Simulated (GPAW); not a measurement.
## Ni K-edge XANES of Ni (Nickel, Fm-3m)

Aim: the dependence of the Ni K near-edge features of Ni (Nickel, Fm-3m) on volume.

Program: GPAW 26.7.0. Level of theory: X-ray absorption from dipole matrix elements to empty bands, plane-wave PAW RPBE. Results are calculated unless marked as measured.

## Step 1: The starting structure

It takes space group Fm-3m (No. 225, cubic). Conventional cell: a = 3.524 Å, b = 3.524 Å, c = 3.524 Å, α = 90.00°, β = 90.00°, γ = 90.00°. Nearest to Ni lie 12 Ni at 2.49 Å.

## Step 2: The field without a hole

The ground state comes first: it tells whether the system has a gap, which decides how the excited electron is treated.

scf.py reads:

```python
import numpy as np
from ase import Atoms
from ase.parallel import parprint, paropen
from gpaw import GPAW, PW, FermiDirac, Mixer, MixerDif, setup_paths
from gpaw.test import gen
setup_paths.insert(0, '.')
gen('Ni', name='nch1s', xcname='RPBE', corehole=(1, 0, 0), write_xml=True)
from gpaw.mpi import world
world.barrier()

atoms = Atoms('Ni',
    cell=[[0, 1.761935, 1.761935],
     [1.761935, 0, 1.761935],
     [1.761935, 1.761935, 0]],
    scaled_positions=[[0, 0, 0]],
    magmoms=[2.0],
    pbc=True)
atoms.calc = calc = GPAW(legacy_gpaw=True, mode=PW(430, force_complex_dtype=True), xc='RPBE', setups={0: 'nch1s'},
    kpts={'size': (12, 12, 12), 'gamma': True}, occupations=FermiDirac(0.05),
    charge=0, mixer=MixerDif(0.05, 8, 50), maxiter=150,
    convergence={'density': 0.0001, 'eigenstates': 1e-6}, txt='scf.txt')
energy = atoms.get_potential_energy() + calc.get_reference_energy()
ef = calc.get_fermi_level()
out = dict(energy=energy, fermi=ef, forces=atoms.get_forces().tolist(), magmoms=atoms.get_magnetic_moments().tolist())
parprint(f'all-electron energy {energy:.4f} eV, Fermi level {ef:.4f} eV')
ev = np.array([[calc.get_eigenvalues(k, s) for k in range(len(calc.get_ibz_k_points()))] for s in range(calc.get_number_of_spins())])
out['homo'], out['lumo'], out['counts'] = ev[ev < ef].max(), ev[ev > ef].min(), sorted(set((ev < ef).sum((0, 2)).tolist()))
out['filled'] = (ev[:, 0] < ef).sum(1).tolist()
import json
with paropen('out.json', 'w') as f:
    json.dump(out, f)
```

The run is started by

```sh
OMP_NUM_THREADS=1 mpirun -n 4 gpaw python scf.py
```

Numbers of over 12 decimals in the logs are rounded to 6 here.

The log of the run:

```text
Input parameters:
  convergence: {density: 0.0001,
                eigenstates: 1e-06}
  kpts: {gamma: True,
         size: (12, 12, 12)}
  maxiter: 150
  mixer: {backend: pulay,
          beta: 0.05,
          method: difference,
          nmaxold: 8,
          weight: 50}
  mode: {ecut: 430.0,
         force_complex_dtype: True,
         name: pw}
  occupations: {fixmagmom: False,
                name: fermi-dirac,
                width: 0.05}
  setups: {0: nch1s}
  xc: RPBE

Initialize ...

[... PAW data sets ...]

Reference energy: -41373.514965  # eV

Spin-polarized calculation.
Initial magnetic moment: 2.000000

[... convergence settings ...]
Symmetries present (total): 48
  [... symmetry matrices ...]

1728 k-points: 12 x 12 x 12 Monkhorst-Pack grid + [1/24,1/24,1/24]
72 k-points in the irreducible part of the Brillouin zone
       k-points in crystal coordinates                weights
   0:    -0.00000000   -0.00000000   -0.00000000          1/1728
   1:     0.08333333    0.08333333   -0.00000000          6/1728
   2:     0.08333333    0.08333333    0.08333333          8/1728
   3:     0.16666667    0.08333333    0.08333333         12/1728
   4:     0.16666667    0.16666667   -0.00000000          6/1728
   5:     0.16666667    0.16666667    0.08333333         24/1728
   6:     0.16666667    0.16666667    0.16666667          8/1728
   7:     0.25000000    0.16666667    0.08333333         24/1728
   8:     0.25000000    0.16666667    0.16666667         24/1728
   9:     0.25000000    0.25000000   -0.00000000          6/1728
          ...
  71:     0.50000000    0.50000000    0.50000000          4/1728

Wave functions: Plane wave expansion
  Cutoff energy: 430.000 eV
  Number of coefficients (min, max): 215, 229
  Pulay-stress correction: 0.000000 eV/Ang^3 (de/decut=0.000000)
  Using FFTW library
  Wavefunction extrapolation:
    Improved wavefunction reuse through dual PAW basis

Occupation numbers: Fermi-Dirac:
  width: 0.0500  # eV

Eigensolver
   Davidson(niter=2)

Densities:
  Coarse grid: 12*12*12 grid
  Fine grid: 24*24*24 grid
  Total Charge: 0.000000

Density mixing:
  Method: difference
  Backend: pulay
  Linear mixing parameter: 0.05
  old densities: 8
  Width of damping distribution: 1.1
  Damping of long wavelength oscillations: 50

[... Hamiltonian set-up ...]
Number of atoms: 1
Number of atomic orbitals: 12
Number of bands in calculation: 12
Number of valence electrons: 16
Bands to converge: occupied

... initialized

Initializing position-dependent things.

Density initialized from atomic densities
Creating initial wave functions:
  12 bands from LCAO basis set

       Ni

Atomic positions and initial magnetic moments

Positions:
   0 Ni     0.000000    0.000000    0.000000    ( 0.0000,  0.0000,  2.0000)

Unit cell:
           periodic     x           y           z      points  spacing
  1. axis:    yes    0.000000    1.761935    1.761935    12     0.1695
  2. axis:    yes    1.761935    0.000000    1.761935    12     0.1695
  3. axis:    yes    1.761935    1.761935    0.000000    12     0.1695

  Lengths:   2.491752   2.491752   2.491752
  Angles:   60.000000  60.000000  60.000000

Effective grid spacing dv^(1/3) = 0.1850

iter:   1    -6.346389                   +2.0020
iter:   2    -6.605592   -0.64  -1.89    +1.2729
iter:   3    -6.721427   -1.52  -1.89    +0.7016
iter:   4    -6.810961   -1.41  -1.38    +0.6938
iter:   5    -6.763355   -2.69  -2.03    +0.7275
iter:   6    -6.766377   -3.70  -2.56    +0.7109
iter:   7    -6.766326c  -5.07  -3.10    +0.7030
iter:   8    -6.766254c  -5.75  -3.23    +0.7018
iter:   9    -6.766247c  -6.61c -4.59c   +0.6994

Converged after 9 iterations.

Dipole moment: (-0.000000, 0.000000, 0.000000) |e|*Ang

Total magnetic moment: (0.000000, 0.000000, 0.699445)
Local magnetic moments:
   0 Ni ( 0.000000,  0.000000,  0.744300)

Energy contributions relative to reference atoms: (reference = -41373.514965)

Kinetic:         +7.444386
Potential:       -5.525393
External:        +0.000000
XC:              -8.797423
Entropy (-ST):   -0.012403
Local:           +0.118385
SIC:             +0.000000
--------------------------
Free energy:     -6.772448
Extrapolated:    -6.766247

Spin contamination: 0.054395 electrons
Showing only first 2 kpts
                      Up                     Down
 Kpt  Band  Eigenvalues  Occupancy  Eigenvalues  Occupancy
  0     6      6.10757    1.00000      6.97677    1.00000
  0     7      7.30796    1.00000      7.98672    1.00000
  0     8      7.30796    1.00000      7.98672    1.00000
  0     9     35.87895    0.00000     35.83922    0.00000

  1     6      6.20848    1.00000      7.08209    1.00000
  1     7      7.18871    1.00000      7.85813    1.00000
  1     8      7.35548    1.00000      8.03636    1.00000
  1     9     33.49200    0.00000     31.30205    0.00000

Fermi level: 8.66294

No gap
No difference between direct/indirect transitions

Forces in eV/Ang:
  0 Ni   -0.00000    0.00000    0.00000
Scalar-relativistic atomic RPBE calculation for Ni (Nickel, Z=28)
Core hole in 1s state (1s occupation: 2.0)
600 radial gridpoints.
|------------------------------------------------|
|------------------------------------------------|
[... the atom generator's iteration count ...]

Energy contributions:
-------------------------
Kinetic:    +1541.143428
XC:           -63.429695
Potential:  -2998.162377
-------------------------
Total:      -1520.448643

state      eigenvalue         ekin         rmax
-----------------------------------------------
1s^2.0 :  -301.698029   390.344917        0.035
2s^2.0 :   -36.077484    72.743891        0.205
2p^6.0 :   -31.038842    70.831477        0.165
3s^2.0 :    -4.083186    15.934596        0.639
3p^6.0 :    -2.624023    13.970918        0.647
3d^8.0 :    -0.323916     8.968394        0.631
4s^2.0 :    -0.204220     1.267549        2.245
4p^0.0 :    -0.044900     0.483689        3.205
-----------------------------------------------
(units: Bohr and Hartree)

Generating PAW setup
Kinetic energy of the core from tauc = 1395.666837
Cutoffs:
rc(s)=2.200
rc(p)=2.280
rc(d)=2.150
rc(vbar)=2.220
rc(comp)=2.180
rc(nct)=2.280

Kinetic energy of the core states: 1383.035674
Charge: 0.0
Core electrons: 12.0
Valence electrons: 16.0
Pseudo-core charge: 0.041852
Shape function alpha=2.104
Pseudo-electron charge 4.249186
state    eigenvalue         norm
--------------------------------
4s(2) :    -0.204220     1.056831
*s    :     0.795780
3p(6) :    -2.624023     0.051096
4p(0) :    -0.044900     1.003134
3d(8) :    -0.323916     0.223387
*d    :     0.676084
--------------------------------

Diagonalizing with gridspacing h=0.050

state   all-electron     PAW
-------------------------------
4s:      -0.204220    -0.204454
3p:      -2.624023    -2.624754
3d:      -0.323916    -0.324670
*f:                    0.069845
-------------------------------
all-electron energy -41380.2812 eV, Fermi level 8.6629 eV
```

The job ended after 4 s (4 MPI ranks of AMD EPYC 9R45 (Zen 5), shared host; peak memory 0.18 GiB; 15 s of CPU time).

The mesh shows no gap, so the system is treated as a metal and the core electron is put at the Fermi level (neutral cell).

Site moments (μB): 0.74.

## Step 3: Supercell without a hole, the energy reference

The photon energy needs a difference of total energies, so the cell and mesh of the coming hole run are first run without a hole.

scf.py: that of step 2 with these lines changed.

```diff
@@ -10,11 +10,23 @@
 
-atoms = Atoms('Ni',
-    cell=[[0, 1.761935, 1.761935],
-     [1.761935, 0, 1.761935],
-     [1.761935, 1.761935, 0]],
-    scaled_positions=[[0, 0, 0]],
-    magmoms=[2.0],
+atoms = Atoms('Ni13',
+    cell=[[-1.761935, 5.285805, 0],
+     [0, -1.761935, 5.285805],
+     [5.285805, 0, -1.761935]],
+    scaled_positions=[[0, 0, 0],
+     [0.38461538, 0.15384615, 0.46153846],
+     [0.15384615, 0.46153846, 0.38461538],
+     [0.46153846, 0.38461538, 0.15384615],
+     [0.76923077, 0.30769231, 0.92307692],
+     [0.53846154, 0.61538462, 0.84615385],
+     [0.30769231, 0.92307692, 0.76923077],
+     [0.84615385, 0.53846154, 0.61538462],
+     [0.61538462, 0.84615385, 0.53846154],
+     [0.92307692, 0.76923077, 0.30769231],
+     [0.07692308, 0.23076923, 0.69230769],
+     [0.69230769, 0.07692308, 0.23076923],
+     [0.23076923, 0.69230769, 0.07692308]],
+    magmoms=[2.0, 2.0, 2.0, 2.0, 2.0, 2.0, 2.0, 2.0, 2.0, 2.0, 2.0, 2.0, 2.0],
     pbc=True)
 atoms.calc = calc = GPAW(legacy_gpaw=True, mode=PW(430, force_complex_dtype=True), xc='RPBE', setups={0: 'nch1s'},
-    kpts={'size': (12, 12, 12), 'gamma': True}, occupations=FermiDirac(0.05),
+    kpts={'size': (5, 5, 5), 'gamma': True}, occupations=FermiDirac(0.1),
     charge=0, mixer=MixerDif(0.05, 8, 50), maxiter=150,
```

The log of the run:

```text
Input parameters:
  convergence: {density: 0.0001,
                eigenstates: 1e-06}
  kpts: {gamma: True,
         size: (5, 5, 5)}
  maxiter: 150
  mixer: {backend: pulay,
          beta: 0.05,
          method: difference,
          nmaxold: 8,
          weight: 50}
  mode: {ecut: 430.0,
         force_complex_dtype: True,
         name: pw}
  occupations: {fixmagmom: False,
                name: fermi-dirac,
[...]
*s    :     0.795780
3p(6) :    -2.624023     0.051096
4p(0) :    -0.044900     1.003134
3d(8) :    -0.323916     0.223387
*d    :     0.676084
--------------------------------

Diagonalizing with gridspacing h=0.050

state   all-electron     PAW
-------------------------------
4s:      -0.204220    -0.204454
3p:      -2.624023    -2.624754
3d:      -0.323916    -0.324670
*f:                    0.069845
-------------------------------
all-electron energy -537943.6290 eV, Fermi level 8.6571 eV
[key lines of the parts left out:]
Converged after 10 iterations.
Dipole moment: (0.000000, -0.000000, -0.000000) |e|*Ang
Free energy:    -88.283636
Fermi level: 8.65708
```

The job ended after 71 s (4 MPI ranks; peak memory 0.55 GiB).

Reference energy: -537943.629 eV with the cores included.

(Part 1 of 4 ends here.)

[Banner, clock and machine lines of the logs are left out without a mark of their own.]

[Logs are printed without paths, hosts, clocks, repeated set-up lines and the standing remarks that a program may print on its own settings, such as how far it seeks lower states.]

[Hosts, paths, dates, database ids (printed as entryN), source tags and the programs' standing remarks are cut or masked in the printed files.]

[Lists of maxima count a maximum above −3 eV only where it reaches 4 % of the highest in the window and stands out from its surroundings by 2 % of it (1.5 % where it reaches 55 %); shoulders and weaker maxima are passed over, and of the rest the first, up to two pre-edge ones and the few strongest are named.]
